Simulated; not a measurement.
## Electron–phonon scattering in ZnInMo in the AlB2 type

The plan: relax ZnInMo in the AlB2 type, check its phonons, and, if the lattice is stable, compute its Eliashberg function and ρ(T).

Main program and level: unnamed code; DFT PBEsol, scalar-relativistic, plane waves, PAW; PAW set soft_1.

The structure was built from a prototype and need not be the compound's stable phase.

### 1. Set-up

It takes space group P-6m2 (No. 187, hexagonal). Conventional cell: a = 3.969 Å, b = 3.969 Å, c = 4.167 Å, α = 90.00°, β = 90.00°, γ = 120.00°. Nearest to Mo lie 6 In at 3.10 Å and 6 Zn at 3.10 Å. Nearest to In lie 3 Zn at 2.29 Å and 6 Mo at 3.10 Å. Nearest to Zn lie 3 In at 2.29 Å and 6 Mo at 3.10 Å. Farther neighbours are not listed.

As a file:

```cif
data_structure
_symmetry_space_group_name_H-M 'P 1'
_symmetry_Int_Tables_number 1
_cell_length_a 3.9690
_cell_length_b 3.9690
_cell_length_c 4.1674
_cell_angle_alpha 90.000
_cell_angle_beta 90.000
_cell_angle_gamma 120.000
_cell_volume 56.85
loop_
_atom_site_label
_atom_site_type_symbol
_atom_site_fract_x
_atom_site_fract_y
_atom_site_fract_z
_atom_site_occupancy
Mo1 Mo 0.00000 0.00000 0.00000 1
In2 In 0.33333 0.66667 0.50000 1
Zn3 Zn 0.66667 0.33333 0.50000 1
```

### 2. Relaxing cell and atoms

Lattice constant and positions set the bands and the force constants, so the cell is relaxed first.

Contents of input.yaml:

```yaml
crystal:
  lattice:
    - [3.96899, 0.0, 0.0]
    - [-1.9845, 3.43725, 0.0]
    - [0.0, 0.0, 4.16744]
  atoms:
    - { symbol: Mo, position: [0.0, 0.0, 0.0] }
    - { symbol: In, position: [0.33333333, 0.66666667, 0.5] }
    - { symbol: Zn, position: [0.66666667, 0.33333333, 0.5] }
kpoints:
  mp_grid: { grid: [9, 9, 8] }
hamiltonian:
  xc: pbesol
  pseudopotentials: { kind: paw, paw: { folder: soft_1 }, xc_functional: pbe }
scf:
  occupations: { method: gaussian, width: 0.1 }
output:
  forces: true
  stress: true
  eigenvalues: true
relax:
  adjacent_minimum: "off"
  f_tol: 0.005
  max_steps: 80
  cell: { stress_tol: 0.05 }
```

On the command line:

```bash
> dft run input.yaml --threads 4 --pin off --max-ram 12288MiB --backend cpu --events-out ev --progress --plain --runs-dir out
```

Numbers of over 12 decimals in the logs are rounded to 6 here.

Log:

```text
Engine: dft, aarch64-unknown-linux-gnu
Pseudopotentials: kind: paw
Pseudopotential: Mo, paw, valence charge 14, recommended cutoff 420 eV (normal), soft_1/Mo.paw
Pseudopotential: In, paw, valence charge 13, recommended cutoff 420 eV (normal), soft_1/In.paw
Pseudopotential: Zn, paw, valence charge 12, recommended cutoff 420 eV (normal), soft_1/Zn.paw
Functional definition: PBEsol
  exchange = pbesol_x
  correlation = pbesol_c
Crystal: 3 atoms, lattice volume = 56.854 Å³
Basis set: ecut = 420 eV, 1105 PW (Γ), exchange–correlation on 54×54×60 points (8 copies of the dense FFT grid, shifted against one another)
Bands: 24, of which v1, the nominal top of the filled ones, is band 20 counted from 1 (19 counted from 0)
Symmetry: 12 space group operations
Space group: P-6m2 (ITA 187), of the structure as read, at distance tolerance 3.8e-5 Å
k-points: 60 of 648 (time reversal used)
Non-local potential: Mo, projectors of the file, l = 0: 3, l = 1: 2, l = 2: 2, l = 3: 1
Non-local potential: In, projectors of the file, l = 0: 2, l = 1: 2, l = 2: 2, l = 3: 1
Non-local potential: Zn, projectors of the file, l = 0: 2, l = 1: 2, l = 2: 3, l = 3: 1
PAW form: soft (Blöchl's): semilocal exchange-correlation on the pseudo side does not see the compensation charge
PAW frozen core: Mo, regenerated for the run's functional, and the local potential with it (the file was generated under x = pbe(κ = 0.804, μ = 0.219515), c = pbe(β = 0.066725))
PAW frozen core: In, regenerated for the run's functional, and the local potential with it (the file was generated under x = pbe(κ = 0.804, μ = 0.219515), c = pbe(β = 0.066725))
PAW frozen core: Zn, regenerated for the run's functional, and the local potential with it (the file was generated under x = pbe(κ = 0.804, μ = 0.219515), c = pbe(β = 0.066725))
PAW one-centre angular grid: Mo, 590 points (default); XC on 64 Gauss nodes
PAW one-centre angular grid: In, 590 points (default); XC on 64 Gauss nodes
PAW one-centre angular grid: Zn, 590 points (default); XC on 64 Gauss nodes
Initial density: superposition of atomic densities (chi_scale 0.1, normalization cell, long waves kept (reshape's long-wave potential 0.00 eV rms))
Initial wavefunctions: pseudopotential atomic-orbital guess
Functional: x = pbesol(κ = 0.804, μ = 0.123457), c = pbesol(β = 0.046)
SCF iter   1: F=—  HF=-13703.097399 eV  |F-HF|=—  |Δ(HF+E_count)|=         —  Δρ=1.06e-1  dr2=1.35e1  ethr=3.10e-3  ⟨swp⟩=6.0  Hψ=7145  notcnv=0
preconditioner: auto → Kerker (q_TF=auto, 2.562 Å⁻¹)  [metal: Δε(μ)=0.020 eV  Ē_g=11.703 eV  σ=0.100 eV  W_gap=0.11  n_scr=20 (ndim 8)  ℏωp=27.4 eV  f_vac=0.000  D(μ)=2.56/eV (n_scr^D=20)]
SCF iter   2: F=—  HF=-13700.478983 eV  |F-HF|=—  |Δ(HF+E_count)|=    2.62e0  Δρ=2.87e-2  dr2=7.04e-1  ethr=3.10e-3  ⟨swp⟩=3.0  Hψ=3515  notcnv=0  defer=4
SCF iter   3: F=—  HF=-13700.382310 eV  |F-HF|=—  |Δ(HF+E_count)|=   9.67e-2  Δρ=1.22e-2  dr2=4.30e-2  ethr=1.81e-3  ⟨swp⟩=2.1  Hψ=2219  notcnv=0  defer=1
SCF iter   4: F=—  HF=-13700.400809 eV  |F-HF|=—  |Δ(HF+E_count)|=   1.85e-2  Δρ=9.50e-3  dr2=3.26e-2  ethr=1.10e-4  ⟨swp⟩=2.0  Hψ=2833  notcnv=0  defer=1
SCF iter   5: F=—  HF=-13700.387428 eV  |F-HF|=—  |Δ(HF+E_count)|=   1.34e-2  Δρ=2.49e-3  dr2=5.93e-3  ethr=8.35e-5  ⟨swp⟩=2.1  Hψ=2768  notcnv=0  defer=1
SCF iter   6: F=—  HF=-13700.387126 eV  |F-HF|=—  |Δ(HF+E_count)|=   3.01e-4  Δρ=1.48e-3  dr2=2.31e-3  ethr=1.52e-5  ⟨swp⟩=2.0  Hψ=2550  notcnv=0  defer=1
SCF iter   7: F=—  HF=-13700.386754 eV  |F-HF|=—  |Δ(HF+E_count)|=   3.72e-4  Δρ=2.66e-4  dr2=2.50e-5  ethr=5.92e-6  ⟨swp⟩=2.0  Hψ=1636  notcnv=0  defer=1
SCF iter   8: F=—  HF=-13700.386746 eV  |F-HF|=—  |Δ(HF+E_count)|=   7.78e-6  Δρ=5.86e-5  dr2=1.99e-6  ethr=6.40e-8  ⟨swp⟩=2.0  Hψ=1856  notcnv=0  defer=1
SCF iter   9: F=—  HF=-13700.386746 eV  |F-HF|=—  |Δ(HF+E_count)|=   4.23e-7  Δρ=4.35e-5  dr2=2.08e-6  ethr=5.10e-9  ⟨swp⟩=2.0  Hψ=2353  notcnv=0  defer=1
SCF iter  10: F=-13700.386745 eV  HF=-13700.386745 eV  |F-HF|=3.49e-8  |Δ(HF+E_count)|=   3.84e-7  Δρ=6.97e-6  dr2=4.62e-8  ethr=2.56e-10  ⟨swp⟩=4.2  Hψ=5893  notcnv=0
SCF 1 converged in 10 iterations: F = -13700.386745 eV  dr2 = 4.62e-8
  greatest PAW one-centre occupation: 0.998 electrons in one spin orbital (limit 2), on the Mo atom at site 0 (counted from 0), in its partial waves of l = 0
relax step   1: F+E_penalty+E_count = -13700.38674534 eV  Δ(F+E_penalty+E_count) = +0.000e0 eV  max|allowed force component| = 1.604e-16 eV/Å  Δτ_max = 0.0000 Å  P = -1.030 GPa  Ω = 56.854 Å³  (10 SCF iters, dr2 threshold 1.00e-7 eV, accepted)
Crystal: 3 atoms, lattice volume = 55.751 Å³
Basis set: ecut = 420 eV, 1093 PW (Γ), exchange–correlation on 54×54×60 points (8 copies of the dense FFT grid, shifted against one another)
Initial density: handed on by an earlier stage of this run
Initial wavefunctions: those handed on with the density
iter 1 solved again at ethr=1.81e-5 eV; its pass at ethr=3.10e-3 eV (dr2=7.04e-3 eV) is discarded
SCF iter   1: F=—  HF=-13700.955808 eV  |F-HF|=—  |Δ(HF+E_count)|=         —  Δρ=4.45e-3  dr2=7.06e-3  ethr=1.81e-5  ⟨swp⟩=1.1  Hψ=9034  notcnv=0
preconditioner: auto → Kerker (q_TF=auto, 2.571 Å⁻¹)  [metal: Δε(μ)=0.015 eV  Ē_g=10.582 eV  σ=0.100 eV  W_gap=0.09  n_scr=20 (ndim 8)  ℏωp=27.7 eV  f_vac=0.000  D(μ)=2.01/eV (n_scr^D=20)]
SCF iter   2: F=—  HF=-13700.955317 eV  |F-HF|=—  |Δ(HF+E_count)|=   4.90e-4  Δρ=2.59e-3  dr2=2.10e-3  ethr=1.81e-5  ⟨swp⟩=1.1  Hψ=1444  notcnv=0
SCF iter   3: F=—  HF=-13700.955258 eV  |F-HF|=—  |Δ(HF+E_count)|=   5.94e-5  Δρ=9.05e-4  dr2=4.97e-4  ethr=5.39e-6  ⟨swp⟩=2.0  Hψ=1743  notcnv=0
SCF iter   4: F=—  HF=-13700.955163 eV  |F-HF|=—  |Δ(HF+E_count)|=   9.50e-5  Δρ=4.53e-4  dr2=5.22e-5  ethr=1.27e-6  ⟨swp⟩=2.0  Hψ=2059  notcnv=0
SCF iter   5: F=—  HF=-13700.955145 eV  |F-HF|=—  |Δ(HF+E_count)|=   1.76e-5  Δρ=1.35e-4  dr2=6.23e-6  ethr=1.34e-7  ⟨swp⟩=2.0  Hψ=1795  notcnv=0
SCF iter   6: F=—  HF=-13700.955146 eV  |F-HF|=—  |Δ(HF+E_count)|=   5.59e-7  Δρ=4.41e-5  dr2=8.40e-7  ethr=1.60e-8  ⟨swp⟩=2.0  Hψ=2029  notcnv=0
SCF iter   7: F=-13700.955146 eV  HF=-13700.955146 eV  |F-HF|=1.24e-8  |Δ(HF+E_count)|=   2.36e-7  Δρ=1.09e-5  dr2=5.66e-8  ethr=7.69e-10  ⟨swp⟩=6.4  Hψ=6789  notcnv=0
SCF 2 converged in 7 iterations: F = -13700.955146 eV  dr2 = 5.66e-8
relax step   2: F+E_penalty+E_count = -13700.95514574 eV  Δ(F+E_penalty+E_count) = -5.684e-1 eV  max|allowed force component| = 1.469e-16 eV/Å  Δτ_max = 0.0000 Å  P = -2.238 GPa  Ω = 55.751 Å³  energy of the carried Pulay correction = +2.747e-4 eV  (7 SCF iters, dr2 threshold 3.00e-7 eV, accepted)
Crystal: 3 atoms, lattice volume = 54.222 Å³
[...]
relax step   8: F+E_penalty+E_count = -13702.91152004 eV  Δ(F+E_penalty+E_count) = -1.253e-1 eV  max|allowed force component| = 6.322e-17 eV/Å  Δτ_max = 0.0000 Å  P = +2.794 GPa  Ω = 48.346 Å³  energy of the carried Pulay correction = +2.240e-3 eV  (7 SCF iters, dr2 threshold 3.00e-7 eV, accepted)
relax step   9: F+E_penalty+E_count = -13702.91547494 eV  Δ(F+E_penalty+E_count) = -3.955e-3 eV  max|allowed force component| = 1.033e-16 eV/Å  Δτ_max = 0.0000 Å  P = -3.485 GPa  Ω = 50.354 Å³  energy of the carried Pulay correction = +1.711e-3 eV  (6 SCF iters, dr2 threshold 3.00e-7 eV, accepted)
relax step  10: F+E_penalty+E_count = -13702.93080430 eV  Δ(F+E_penalty+E_count) = -1.533e-2 eV  max|allowed force component| = 4.780e-17 eV/Å  Δτ_max = 0.0000 Å  P = -0.074 GPa  Ω = 49.187 Å³  energy of the carried Pulay correction = +2.014e-3 eV  (6 SCF iters, dr2 threshold 3.00e-7 eV, accepted)
relax step  11: F+E_penalty+E_count = -13702.93083075 eV  Δ(F+E_penalty+E_count) = -2.646e-5 eV  max|allowed force component| = 7.209e-17 eV/Å  Δτ_max = 0.0000 Å  P = +0.001 GPa  Ω = 49.163 Å³  energy of the carried Pulay correction = +2.021e-3 eV  (6 SCF iters, dr2 threshold 9.43e-8 eV, accepted)
relax step  12: F+E_penalty+E_count = -13702.93710957 eV  Δ(F+E_penalty+E_count) = -6.279e-3 eV  max|allowed force component| = 4.780e-17 eV/Å  Δτ_max = 0.0000 Å  P = +0.315 GPa  Ω = 49.163 Å³  stress off target by 4.87e-1 GPa  SCF on the basis re-selected at this cell (its energy is not comparable with the rows above)  (7 SCF iters)
relax step  13: F+E_penalty+E_count = -13702.93730761 eV  Δ(F+E_penalty+E_count) = -1.980e-4 eV  max|allowed force component| = 7.826e-17 eV/Å  Δτ_max = 0.0000 Å  P = +0.019 GPa  Ω = 49.264 Å³  energy of the carried Pulay correction = -3.283e-5 eV  (6 SCF iters, dr2 threshold 3.00e-7 eV, accepted)
iter 1 solved again at ethr=6.86e-7 eV; its pass at ethr=3.10e-3 eV (dr2=2.68e-4 eV) is discarded
SCF iter   1: F=—  HF=-13702.937338 eV  |F-HF|=—  |Δ(HF+E_count)|=         —  Δρ=9.96e-5  dr2=1.04e-7  ethr=6.86e-7  ⟨swp⟩=2.7  Hψ=9931  notcnv=0
eigensolver tolerance schedule: the retry pair's looser diagonalisation over-reported the residual by 2579.95 of it (diagonalisation noise at 1.33 of the residual, at the tolerance the schedule requests for it); recorded, not acted on — ethr = c·dr2/N_el stays at c = 1.0e-1
preconditioner: auto → none  [metal: Δε(μ)=0.039 eV  Ē_g=11.085 eV  σ=0.100 eV  W_gap=0.21  n_scr=8 (ndim 8)  ℏωp=29.5 eV  f_vac=0.000  D(μ)=1.61/eV (n_scr^D=8)]
SCF iter   2: F=—  HF=-13702.937339 eV  |F-HF|=—  |Δ(HF+E_count)|=   1.30e-6  Δρ=5.00e-5  dr2=3.11e-8  ethr=2.66e-10  ⟨swp⟩=2.6  Hψ=2605  notcnv=0
SCF iter   3: F=—  HF=-13702.937339 eV  |F-HF|=—  |Δ(HF+E_count)|=   1.78e-7  Δρ=7.18e-6  dr2=1.57e-8  ethr=7.97e-11  ⟨swp⟩=2.0  Hψ=1997  notcnv=0
SCF iter   4: F=—  HF=-13702.937339 eV  |F-HF|=—  |Δ(HF+E_count)|=   4.86e-9  Δρ=4.58e-7  dr2=1.55e-10  ethr=4.01e-11  ⟨swp⟩=2.0  Hψ=1923  notcnv=0
SCF iter   5: F=—  HF=-13702.937339 eV  |F-HF|=—  |Δ(HF+E_count)|=  3.27e-11  Δρ=2.92e-7  dr2=3.76e-11  ethr=1.00e-12  ⟨swp⟩=1.5  Hψ=1487  notcnv=0
iter 6 did not close the SCF: its close was put off for the readings that it lacked (scf_convergence_deferred on its scf_iter line)
SCF iter   6: F=-13702.937339 eV  HF=-13702.937339 eV  |F-HF|=1.82e-12  |Δ(HF+E_count)|=  5.46e-12  Δρ=6.37e-8  dr2=1.70e-12  ethr=1.00e-12  ⟨swp⟩=1.0  Hψ=1440  notcnv=0
iter 7 did not close the SCF: its close was put off for the readings that it lacked (scf_convergence_deferred on its scf_iter line)
SCF iter   7: F=-13702.937339 eV  HF=-13702.937339 eV  |F-HF|=7.28e-12  |Δ(HF+E_count)|=  5.46e-12  Δρ=6.21e-9  dr2=1.10e-14  ethr=1.00e-12  ⟨swp⟩=1.0  Hψ=1440  notcnv=0
iter 8 did not close the SCF: its close was put off for the readings that it lacked (scf_convergence_deferred on its scf_iter line)
SCF iter   8: F=-13702.937339 eV  HF=-13702.937339 eV  |F-HF|=1.82e-12  |Δ(HF+E_count)|=  3.64e-12  Δρ=1.96e-9  dr2=1.57e-15  ethr=1.00e-12  ⟨swp⟩=1.0  Hψ=1440  notcnv=0
iter 9 did not close the SCF: its close was put off for the readings that it lacked (scf_convergence_deferred on its scf_iter line)
SCF iter   9: F=-13702.937339 eV  HF=-13702.937339 eV  |F-HF|=1.82e-12  |Δ(HF+E_count)|=  1.82e-12  Δρ=4.73e-10  dr2=7.00e-17  ethr=1.00e-12  ⟨swp⟩=1.0  Hψ=1440  notcnv=0
SCF iter  10: F=-13702.937339 eV  HF=-13702.937339 eV  |F-HF|=3.64e-12  |Δ(HF+E_count)|=  1.82e-12  Δρ=9.20e-11  dr2=4.94e-18  ethr=1.00e-12  ⟨swp⟩=2.0  Hψ=3445  notcnv=0
SCF 14 converged in 10 iterations: F = -13702.937339 eV  dr2 = 4.94e-18
relax step  14: F+E_penalty+E_count = -13702.93733939 eV  Δ(F+E_penalty+E_count) = -3.178e-5 eV  max|allowed force component| = 6.630e-17 eV/Å  Δτ_max = 0.0000 Å  P = +0.019 GPa  Ω = 49.264 Å³  stress off target by 2.85e-2 GPa  SCF on the basis re-selected at this cell (its energy is not comparable with the rows above)  (10 SCF iters)
basis re-selected at this cell: Δ(F+E_penalty+E_count) = -3.178e-5 eV, ΔP = -0.000 GPa vs the last step (what re-selecting the basis moved, of the pressure what is left beyond the Pulay correction that the steps carried, after the strain that the cell walked since its last selection, with what the two solves' SCF thresholds leave and, on support functions, any second-order correction that the steps lacked; it is no m [...]
SCF converged after 10 iterations
Free energy (F): -13702.937339 eV
Harris-Foulkes:  -13702.937339 eV  (|F-HF|=3.64e-12)
Internal energy: -13702.929270 eV  (E = F + TS)
E sigma→0 (E₀):  -13702.933305 eV
Entropy (-TS):   -0.008069 eV (-2.690 meV/atom)
Fermi energy:    15.587196 eV
--- Per-component energies (eV) ---
  E_band       = 25.766757
  E_kinetic    = 792.297634
  E_local      = -3347.238304  (includes V_loc(G=0)·N_el)
  E_nonlocal   = 1297.979036
  E_hartree    = 1250.563755
  E_xc         = -396.011199
  E_vxc        = -362.073474  (∫ρ·V_xc dr)
  E_paw        = -9151.446676  (= ΣΔE_a)
  E_vpaw       = -856.325599  (= ΣTr[D̂ρ^β])
  E_aug_tail   = -0.000046  (compensation charges beyond the density's cutoff)
  E_ewald      = -4150.316029
  E_core_change = 1.242559  (= ΣΔE_core)
  E_smearing   = -0.008069  (= −TS)
  E_closure    = -0.000000  (closes the sum)
  Σ components = -13702.937339   (vs F -13702.937339, Δ=0.00e0)
--- Forces (eV/Å), atoms counted from 1 ---
  atom   1  Mo    -0.00000000     0.00000000     0.00000000
  atom   2  In    -0.00000000     0.00000000     0.00000000
  atom   3  Zn     0.00000000     0.00000000     0.00000000
  max |Σ_I F_I| component: 2.31e-17 eV/Å
--- Stress (GPa, compression-positive) ---
        0.028494      -0.000000       0.000000
        0.000000       0.028494       0.000000
        0.000000       0.000000      -0.000058
  P = ⅓ Tr σ = 0.0190 GPa (0.190 kbar)
--- Band table (eV; the first three rows and the last of 60) ---
  k-point 0: bands = [... 16 lower, 12.4023, 13.0345, 15.7987, 17.3073, 17.3073, 18.1929, 18.1929, 20.6904]
  k-point 1: bands = [... 16 lower, 12.7351, 13.5412, 16.0080, 16.1053, 16.1053, 19.4950, 19.4950, 20.5916]
  k-point 2: bands = [... 16 lower, 13.6274, 14.4901, 14.8136, 14.8136, 16.6655, 19.0105, 20.1593, 20.1593]
  k-point 59: bands = [... 16 lower, 12.8717, 13.8182, 14.9605, 16.3948, 17.2179, 17.3807, 17.8009, 18.0751]
--- Relaxed structure (12 steps of the walk, 12 accepted, 2 SCFs on fresh bases) ---
  F+E_penalty+E_count = -13702.93733939 eV   max|allowed force component| = 6.630e-17 eV/Å   (the final SCF, on the basis selected at the relaxed cell)
  cell:  # Å, volume = 49.2637 Å³
    - [4.507662, 3.2785396009995706e-6, 0.0]
    - [-2.253834, 3.903748, 0.0]
    - [0.0, 0.0, 2.799588]
  atoms:
    - { symbol: Mo, position: [0, 0, 0.0] }
    - { symbol: In, position: [0.333333, 0.666667, 0.500000] }
    - { symbol: Zn, position: [0.666667, 0.333333, 0.500000] }
```

Wall time 34 s (4 threads of Arm Neoverse V2, shared host); peak memory 0.47 GiB.

Step by step:

```tsv
step	energy less that of the first step (eV)	largest force component (eV/Å)	pressure (GPa)	volume (Å³)
1	0.0000	0.0000	-1.03	56.85
2	-0.5684	0.0000	-2.24	55.75
3	-1.0444	0.0000	-2.06	54.22
4	-1.4693	0.0000	-2.34	52.98
5	-1.7717	0.0000	0.17	51.02
6	-2.0782	0.0000	0.95	49.87
7	-2.3995	0.0000	3.01	48.49
8	-2.5248	0.0000	2.79	48.35
9	-2.5287	0.0000	-3.48	50.35
10	-2.5441	0.0000	-0.07	49.19
11	-2.5441	0.0000	0.00	49.16
12*	-2.5504	0.0000	0.31	49.16
13	-2.5506	0.0000	0.02	49.26
14*	-2.5506	0.0000	0.02	49.26
```

Relaxation steps marked * repeat the geometry before them on a plane-wave basis chosen anew for their cell, so energy and pressure can jump there.

Forces are held to the 12 operations that the run works with; a distortion that breaks them can't arise in this run.

```tsv
cell as run	before	after	change
a (Å)	3.969	4.508	+13.6 %
b (Å)	3.969	4.508	+13.6 %
c (Å)	4.167	2.800	-32.8 %
volume (Å³/atom)	18.95	16.42	-13.4 %
```

Final coordinates:

```xyz
3
Lattice="4.5077 0.0000 0.0000 -2.2538 3.9037 0.0000 0.0000 0.0000 2.7996" Properties=species:S:1:pos:R:3 pbc="T T T"
Mo    0.0000    0.0000    0.0000
In    0.0000    2.6025    1.3998
Zn    2.2538    1.3013    1.3998
```

Numbers from this step:

| Quantity | Value |
| --- | --- |
| pressure | 0.01898 GPa |
| volume per atom | 16.42 Å³/atom |
| metallic on mesh | yes |
| gap on the k-mesh | 0 eV |

The largest force is now zero by symmetry and the largest stress component 0.028 GPa.

### 3. Relaxation

The relaxation is repeated from the new cell as a check.

input.yaml, the sections that differ from step 2:

```yaml
crystal:
  lattice:
    - [4.5076615844, 3.2785e-06, 0.0]
    - [-2.2538336315, 3.9037478045, 0.0]
    - [0.0, 0.0, 2.799588088]
  atoms:
    - { symbol: Mo, position: [0.0, 0.0, 0.0] }
    - { symbol: In, position: [0.3333333333, 0.6666666667, 0.5] }
    - { symbol: Zn, position: [0.6666666667, 0.3333333333, 0.5] }
kpoints:
  mp_grid: { grid: [9, 9, 10] }
# hamiltonian, scf, output, relax: as in step 2
```

Log:

```text
[the first part of the log is left out]
  E_paw        = -9151.480933  (= ΣΔE_a)
  E_vpaw       = -856.378315  (= ΣTr[D̂ρ^β])
  E_aug_tail   = -0.000046  (compensation charges beyond the density's cutoff)
  E_ewald      = -4150.324944
  E_core_change = 1.242559  (= ΣΔE_core)
  E_smearing   = -0.007577  (= −TS)
  E_closure    = -0.000000  (closes the sum)
  Σ components = -13702.946670   (vs F -13702.946670, Δ=0.00e0)
[...]
--- Stress (GPa, compression-positive) ---
       -0.034388       0.000000       0.000000
        0.000000      -0.034388       0.000000
        0.000000       0.000000      -0.013902
  P = ⅓ Tr σ = -0.0276 GPa (-0.276 kbar)
--- Band table (eV; the first three rows and the last of 72) ---
[...]
--- Relaxed structure (3 steps of the walk, 3 accepted, 1 SCFs on fresh bases) ---
[...]
cell:  # Å, volume = 49.2648 Å³
    - [4.509042, 3.2795247933909245e-6, 0.0]
    - [-2.254524, 3.904943, 0.0]
    - [0.0, 0.0, 2.797933]
  atoms:
    - { symbol: Mo, position: [0, 0, 0.0] }
    - { symbol: In, position: [0.333333, 0.666667, 0.500000] }
    - { symbol: Zn, position: [0.666667, 0.333333, 0.500000] }
```

Wall time 10 s (4 threads); peak memory 0.46 GiB.

Little changed from the start: no atom moved by 0.005 Å and no cell edge by 0.1 %.

Numbers from this step:

| Property | Result |
| --- | --- |
| pressure | -0.02756 GPa |

The largest force is now zero by symmetry and the largest stress component 0.034 GPa.

[end of part 1 of 3]

[Logs are printed without paths, hosts, clocks, repeated set-up lines and the standing remarks that a program may print on its own settings, such as how far it seeks lower states.]

[Hosts, paths, dates, database ids (printed as entryN), source tags and the programs' standing remarks are cut or masked in the printed files.]
